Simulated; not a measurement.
Computed results, one entry a study.

**Simulated STM of Rh(100)-p(2x2)-Tl surface alloy**

The cell holds 16 atoms: 15 Rh and 1 Tl. Its edges and angles: a = 5.374 Å, b = 5.374 Å, c = 23.048 Å, α = 90.0°, β = 90.0°, γ = 90.0°. Vacuum lies along c.

```yaml
method: plane-wave DFT, PBE-D3(BJ), built-in PAW; Tersoff-Hamann images (and 1 further level or step)
program: unnamed code
settings_of_one_run: cutoff 420 eV, 12×12×1 k-mesh, Fermi-Dirac occupations, smearing width 0.05 eV, surface Rh(100)-p(2x2)-Tl surface alloy, biases (-0.2, -0.7, -1.5, 0.2, 0.7, 1.5) V, heights (3, 5) Å
cost: 4 runs, 6.3 min in all on 4 threads of Arm Neoverse V2, shared host (the runs of this entry)
notes: The program’s warnings: xc potential rough in thin density. The in-plane cell was held at the value typed in, not relaxed. Spin-orbit coupling is left out, which matters for the bands of elements this heavy.
work_function: 4.68 eV
filled_states_sample_bias_minus_0p2_v_setpoint_the_mean_density_at_3_a: corrugation 0.17 Å, highest over Tl
filled_states_sample_bias_minus_0p2_v_setpoint_the_mean_density_at_5_a: corrugation 0.016 Å, highest over Tl
filled_states_sample_bias_minus_0p7_v_setpoint_the_mean_density_at_3_a: corrugation 0.12 Å, highest over Tl
filled_states_sample_bias_minus_0p7_v_setpoint_the_mean_density_at_5_a: corrugation 0.050 Å, highest over Rh
filled_states_sample_bias_minus_1p5_v_setpoint_the_mean_density_at_3_a: corrugation 0.28 Å, highest over Tl
filled_states_sample_bias_minus_1p5_v_setpoint_the_mean_density_at_5_a: corrugation 0.11 Å, highest over Tl
empty_states_sample_bias_plus_0p2_v_setpoint_the_mean_density_at_3_a: corrugation 0.64 Å, highest over Tl
empty_states_sample_bias_plus_0p2_v_setpoint_the_mean_density_at_5_a: corrugation 0.41 Å, highest over Tl
empty_states_sample_bias_plus_0p7_v_setpoint_the_mean_density_at_3_a: corrugation 0.55 Å, highest over Tl
empty_states_sample_bias_plus_0p7_v_setpoint_the_mean_density_at_5_a: corrugation 0.31 Å, highest over Tl
empty_states_sample_bias_plus_1p5_v_setpoint_the_mean_density_at_3_a: corrugation 0.60 Å, highest over Tl
empty_states_sample_bias_plus_1p5_v_setpoint_the_mean_density_at_5_a: corrugation 0.34 Å, highest over Tl
```

The bright spots lie over Tl or, by bias and height, over Rh in the filled states and over Tl in the empty states, with corrugations from 0.016 to 0.64 Å. Between 3 and 5 Å the density falls as exp(−2κz) with κ from 1.09 to 1.23 Å⁻¹, so the current drops by a factor of 8.9 to 12 per ångström.

[Logs are printed without paths, hosts, clocks, repeated set-up lines and the standing remarks that a program may print on its own settings, such as how far it seeks lower states.]

[Hosts, paths, dates, database ids (printed as entryN), source tags and the programs' standing remarks are cut or masked in the printed files.]
